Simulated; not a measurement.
## Carriers in GaSb

Aim: where do the bands of GaSb have their extrema, how heavy are electrons and holes, and what Seebeck coefficient follows?

Method: DFT r2SCAN, scalar-relativistic, plane waves, PAW; PAW set soft_1.

Most raw output is cut from this account.

## 1. Starting point

It takes space group F-43m (No. 216, cubic). Conventional cell: a = 6.096 Å, b = 6.096 Å, c = 6.096 Å, α = 90.00°, β = 90.00°, γ = 90.00°. Sb has 4 Ga at 2.64 Å nearest. Ga has 4 Sb at 2.64 Å nearest. Farther neighbours are not listed.

## 2. A first look on a coarse mesh

A cheap first run: it tells metal from semiconductor and sets the mesh and the occupations of what follows.

Contents of input.yaml:

```yaml
crystal:
  lattice:
    - [0.0, 3.048, 3.048]
    - [3.048, 0.0, 3.048]
    - [3.048, 3.048, 0.0]
  atoms:
    - { symbol: Sb, position: [0.0, 0.0, 0.0] }
    - { symbol: Ga, position: [0.25, 0.25, 0.25] }
kpoints:
  mp_grid: { grid: [6, 6, 6] }
hamiltonian:
  xc: r2scan
  pseudopotentials: { kind: paw, paw: { folder: soft_1 } }
scf:
  occupations: { method: gaussian, width: 0.1 }
output:
  forces: true
  stress: true
  eigenvalues: true
```

Launch:

```console
> dft run input.yaml --threads 4 --pin off --max-ram 9216MiB --backend cpu --events-out ev --progress --plain --runs-dir out
```

Run time: 3.3 s. Hardware: 4 threads of AMD EPYC (Zen 3), shared host; peak memory 0.49 GiB; 9.4 s of CPU time.

Numbers from this step:

| Property | Result |
| --- | --- |
| free energy | -10289.9102 eV |
| pressure | 0.9947 GPa |
| energy per atom | -5144.9551 eV |
| volume per atom | 28.32 Å³/atom |
| VBM k | 0, 0, 0 |
| CBM k | 0, 0, 0 |
| gap on the ground-state mesh | 0.5537 eV |
| direct gap on the ground-state mesh | 0.5537 eV |

The cell starts near rest (1.0 GPa), and the mesh shows a gap of 0.55 eV.

## 3. Relaxing the structure

Band edges move by tens of meV for each per cent of volume, so cell and ions are relaxed before anything is read from the bands.

input.yaml, the sections that differ from step 2:

```yaml
kpoints:
  mp_grid: { grid: [8, 8, 8] }
scf:
  occupations: { method: gaussian, width: 0.02 }
relax:
  adjacent_minimum: "off"
  f_tol: 0.005
  max_steps: 80
  cell: { stress_tol: 0.05 }
# crystal, hamiltonian, output: as in step 2
```

Run time: 16 s. Hardware: 4 threads; peak memory 0.54 GiB.

Relaxation path:

```
step  energy less that of the first step (eV)  largest force component (eV/Å)  pressure (GPa)  volume (Å³)
   1                                   0.0000                          0.0000            1.00        56.63
   2                                  -0.0024                          0.0000           -0.36        58.06
   3                                  -0.0029                          0.0000           -0.01        57.67
  4*                                  -0.0031                          0.0000           -0.01        57.67
```

Relaxation steps marked * repeat the geometry before them on a plane-wave basis chosen anew for their cell, so energy and pressure can jump there.

Forces are held to the 24 operations that the run works with; a distortion that breaks them can't arise in this run.

```
conventional cell, symmetrised  before  after  change
                         a (Å)   6.096  6.133  +0.6 %
                         b (Å)   6.096  6.133  +0.6 %
                         c (Å)   6.096  6.133  +0.6 %
              volume (Å³/atom)   28.32  28.83  +1.8 %
```

Final coordinates:

```xyz
2
Lattice="0.0000 3.0665 3.0665 3.0665 0.0000 3.0665 3.0665 3.0665 0.0000" Properties=species:S:1:pos:R:3 pbc="T T T"
Sb    0.0000    0.0000    0.0000
Ga    1.5332    1.5332    1.5332
```

This step gave:

* free energy: -10289.9347 eV
* pressure: -0.009070 GPa
* energy per atom: -5144.9673 eV
* volume per atom: 28.83 Å³/atom
* gap on the ground-state mesh: 0.4156 eV
* direct gap on the ground-state mesh: 0.4156 eV

The relaxation ends with a pressure of -0.01 GPa.

## 4. Tight relaxation

The runs that follow take small differences, which need a base closer to rest than an ordinary relaxation gives.

input.yaml, the sections that differ from step 3:

```yaml
crystal:
  lattice:
    - [0.0, 3.0664656361, 3.0664656361]
    - [3.0664656361, 0.0, 3.0664656361]
    - [3.0664656361, 3.0664656361, 0.0]
  atoms:
    - { symbol: Sb, position: [0.0, 0.0, 0.0] }
    - { symbol: Ga, position: [0.25, 0.25, 0.25] }
scf:
  occupations: { method: fixed }
relax:
  adjacent_minimum: "off"
  f_tol: 0.001
  max_steps: 60
  cell: { stress_tol: 0.01 }
# kpoints, hamiltonian, output: as in step 3
```

Wall time 9.8 s (4 threads); peak memory 0.54 GiB; 31 s of CPU time.

Little changed from the start: no atom moved by 0.005 Å and no cell edge by 0.1 %.

This step gave:

```yaml
pressure: -0.009069 GPa
```

## 5. Band mesh and path

Transport needs the bands over the whole zone. They are solved at fixed density on 16×16×16 points, with empty bands.

input.yaml, the sections that differ from step 4:

```yaml
kpoints:
  mp_grid: { grid: [8, 8, 8] }
  band_path:
    path:
      - [[0.0, 0.0, 0.0], [-0.5, -0.5, 0.0], [-0.375, -0.375, 0.25]]
      - [[-0.375, 0.0, 0.375], [0.0, 0.0, 0.0], [0.0, 0.0, 0.5], [-0.5, -0.25, 0.25], [-0.5, -0.5, 0.0]]
    npoints: 8
scf:
  occupations: { method: gaussian, width: 0.01 }
  n_extra_bands: 8
output:
  eigenvalues: true
  boltztrap: { nscf_kmesh: [16, 16, 16] }
checkpoint:
  read: start.run
  write: ck
  compress: false
  write_wavefunctions: false
  write_every: 100000
# crystal, hamiltonian: as in step 4
# relax: removed
```

Elapsed: 16 s, on 4 threads; peak memory 0.52 GiB; 58 s of CPU time.

The electronic bands at the labelled points (eV, zero at the Fermi level of the run; v1 is the highest filled band, c1 the lowest empty one):

```
    point     v3     v2     v1    c1    c2    c3    c4
        Γ  -0.21  -0.21  -0.21  0.21  2.79  2.79  2.79
  halfway  -4.30  -1.93  -1.93  1.27  2.83  5.66  5.66
        X  -7.20  -2.87  -2.87  0.93  1.30  9.05  9.05
  halfway  -7.16  -3.33  -2.77  1.18  2.06  8.15  8.33
        U  -7.01  -3.91  -2.48  1.45  4.00  6.88  7.04
jump to K  -7.01  -3.91  -2.48  1.45  4.00  6.88  7.04
  halfway  -4.73  -2.64  -0.94  2.01  3.85  4.08  5.00
        Γ  -0.21  -0.21  -0.21  0.21  2.79  2.79  2.79
  halfway  -4.29  -0.93  -0.93  0.88  3.70  3.70  5.42
        L  -6.74  -1.41  -1.41  0.48  3.83  3.83  6.73
  halfway  -6.71  -3.37  -2.16  2.38  3.53  5.55  6.67
        W  -7.06  -3.65  -3.42  3.79  4.42  4.60  4.91
  halfway  -7.13  -3.30  -3.17  1.97  2.27  7.21  7.29
        X  -7.20  -2.87  -2.87  0.93  1.30  9.05  9.05
```

The path shows a direct gap of 0.42 eV (valence top at Γ, conduction bottom at Γ).

## 6. Search between mesh points

An extremum need not lie on a mesh point. Small steps around each candidate give slope and curvature, and a Newton step moves towards the true extremum.

input.yaml, the sections that differ from step 5:

```yaml
kpoints:
  mp_grid: { grid: [8, 8, 8] }
output:
  eigenvalues: true
  eigenstates:
    kpoints:
      - [0.0, 0.4375, 0.4375]
      - [0.0, 0.464563294, 0.464563294]
      - [0.027063294, 0.4375, 0.464563294]
      - [0.027063294, 0.464563294, 0.4375]
      - [0.019136639, 0.456636639, 0.475773277]
      - [-0.019136639, 0.456636639, 0.4375]
      - [0.019136639, 0.475773277, 0.456636639]
      - [-0.019136639, 0.4375, 0.456636639]
      - [0.038273277, 0.456636639, 0.456636639]
      - [0.0, 0.418363361, 0.456636639]
      - [0.0, 0.410436706, 0.410436706]
      - [-0.027063294, 0.4375, 0.410436706]
      - [-0.027063294, 0.410436706, 0.4375]
      - [-0.019136639, 0.418363361, 0.399226723]
      - [0.019136639, 0.418363361, 0.4375]
      - [-0.019136639, 0.399226723, 0.418363361]
      - [0.019136639, 0.4375, 0.418363361]
      - [-0.038273277, 0.418363361, 0.418363361]
      - [0.0, 0.456636639, 0.418363361]
# crystal, hamiltonian, scf, checkpoint: as in step 5
```

Run time: 5.5 s. Hardware: 4 threads; peak memory 0.51 GiB; 18 s of CPU time.

## 7. Locating the extrema

input.yaml, the sections that differ from step 6:

```yaml
output:
  eigenvalues: true
  eigenstates:
    kpoints:
      - [0.0, 0.412846868, 0.412846868]
      - [0.0, 0.421867966, 0.421867966]
      - [0.009021098, 0.412846868, 0.421867966]
      - [0.009021098, 0.421867966, 0.412846868]
      - [0.00637888, 0.419225748, 0.425604628]
      - [-0.00637888, 0.419225748, 0.412846868]
      - [0.00637888, 0.425604628, 0.419225748]
      - [-0.00637888, 0.412846868, 0.419225748]
      - [0.012757759, 0.419225748, 0.419225748]
      - [0.0, 0.406467989, 0.419225748]
      - [0.0, 0.40382577, 0.40382577]
      - [-0.009021098, 0.412846868, 0.40382577]
      - [-0.009021098, 0.40382577, 0.412846868]
      - [-0.00637888, 0.406467989, 0.400089109]
      - [0.00637888, 0.406467989, 0.412846868]
      - [-0.00637888, 0.400089109, 0.406467989]
      - [0.00637888, 0.412846868, 0.406467989]
      - [-0.012757759, 0.406467989, 0.406467989]
      - [0.0, 0.419225748, 0.406467989]
# crystal, kpoints, hamiltonian, scf, checkpoint: as in step 6
```

Wall time 5.7 s (4 threads); peak memory 0.5 GiB; 19 s of CPU time.

## 8. Effective masses

The curvature is taken from levels at small steps around each extremum, in 13 directions and at two step lengths.

input.yaml, the sections that differ from step 7:

```yaml
output:
  eigenvalues: true
  eigenstates:
    kpoints:
      - [0.0, 0.0, 0.0]
      - [0.0, 0.003904345, 0.003904345]
      - [0.003904345, 0.0, 0.003904345]
      - [0.003904345, 0.003904345, 0.0]
      - [0.002760789, 0.002760789, 0.005521578]
      - [-0.002760789, 0.002760789, 0.0]
      - [0.002760789, 0.005521578, 0.002760789]
      - [-0.002760789, 0.0, 0.002760789]
      [... 204 more points cut here ...]
# crystal, kpoints, hamiltonian, scf, checkpoint: as in step 7
```

Elapsed: 18 s, on 4 threads; peak memory 0.55 GiB; 67 s of CPU time.

Numbers from this step:

```yaml
gap: 0.4156 eV
least_direct_gap_at_the_extrema: 0.4156 eV
```

Principal masses from central differences at 0.008 and 0.03 1/Å; none where several bands meet, where no mass tensor could be fitted or where the gap at the point is too small for a parabola. Band extrema:

```
      band     point  k1      k2      k3  valleys in the zone  degeneracy  E - E_VBM (eV)  direct gap there (eV)  m1 (m_e)  m2 (m_e)  m3 (m_e)  DOS mass of one valley (m_e)  conductivity mass (m_e)  non-parabolicity (1/eV)
conduction         Γ   0       0       0                    1           1          0.4156                 0.4156    0.0229    0.0229    0.0229                        0.0229                   0.0229                      2.4
conduction         L   0       0    -0.5                    4           1          0.6837                  1.883    0.0873    0.0873      1.68                         0.234                    0.128                     0.51
conduction  Γ-X 0.83   0  0.4134  0.4134                    6           1           1.098                  3.646     0.195     0.195      1.24                         0.362                    0.271                        -
   valence         Γ   0       0       0                    1           3               0                 0.4156         -         -         -                             -                        -                        -
```

Cartesian directions of the cell. Directional masses, by row:

```
      band     point  branch from the edge  offset from the edge (eV)  m along 100 (m_e)  m along 010 (m_e)  m along 001 (m_e)  m along 110 (m_e)  m along 101 (m_e)  m along 011 (m_e)  m along 111 (m_e)
conduction         Γ                     1                          0             0.0229             0.0229             0.0229             0.0229             0.0229             0.0229              0.023
conduction         L                     1                          0              0.128              0.128              0.128              0.237             0.0874             0.0874             0.0976
conduction  Γ-X 0.83                     1                          0               1.24              0.195              0.195              0.337              0.337              0.195              0.272
   valence         Γ                     1                          0              0.261              0.261              0.261               1.78               1.78               1.78              0.606
   valence         Γ                     2                          0              0.261              0.261              0.261              0.261              0.261              0.261              0.606
   valence         Γ                     3                          0             0.0225             0.0225             0.0225              0.021              0.021              0.021             0.0206
```

Band alignment, in eV, zero at the valence-band maximum:

```
                     energy (eV)
       conduction Γ         0.42
       conduction L         0.68
conduction Γ-X 0.83         1.10
          valence Γ         0.00
          valence Γ         0.00
          valence Γ         0.00
```

The refined gap is 0.416 eV, within a few meV of the value on the ground-state mesh. The valence top is threefold here, which spin–orbit coupling would split.

(Part 1 of 2 ends here.)

[Launcher and loader lines and one remark on files are left out of these logs.]

[Logs are printed without paths, hosts, clocks, repeated set-up lines and the standing remarks that a program may print on its own settings, such as how far it seeks lower states.]

[Hosts, paths, dates, database ids (printed as entryN), source tags and the programs' standing remarks are cut or masked in the printed files.]
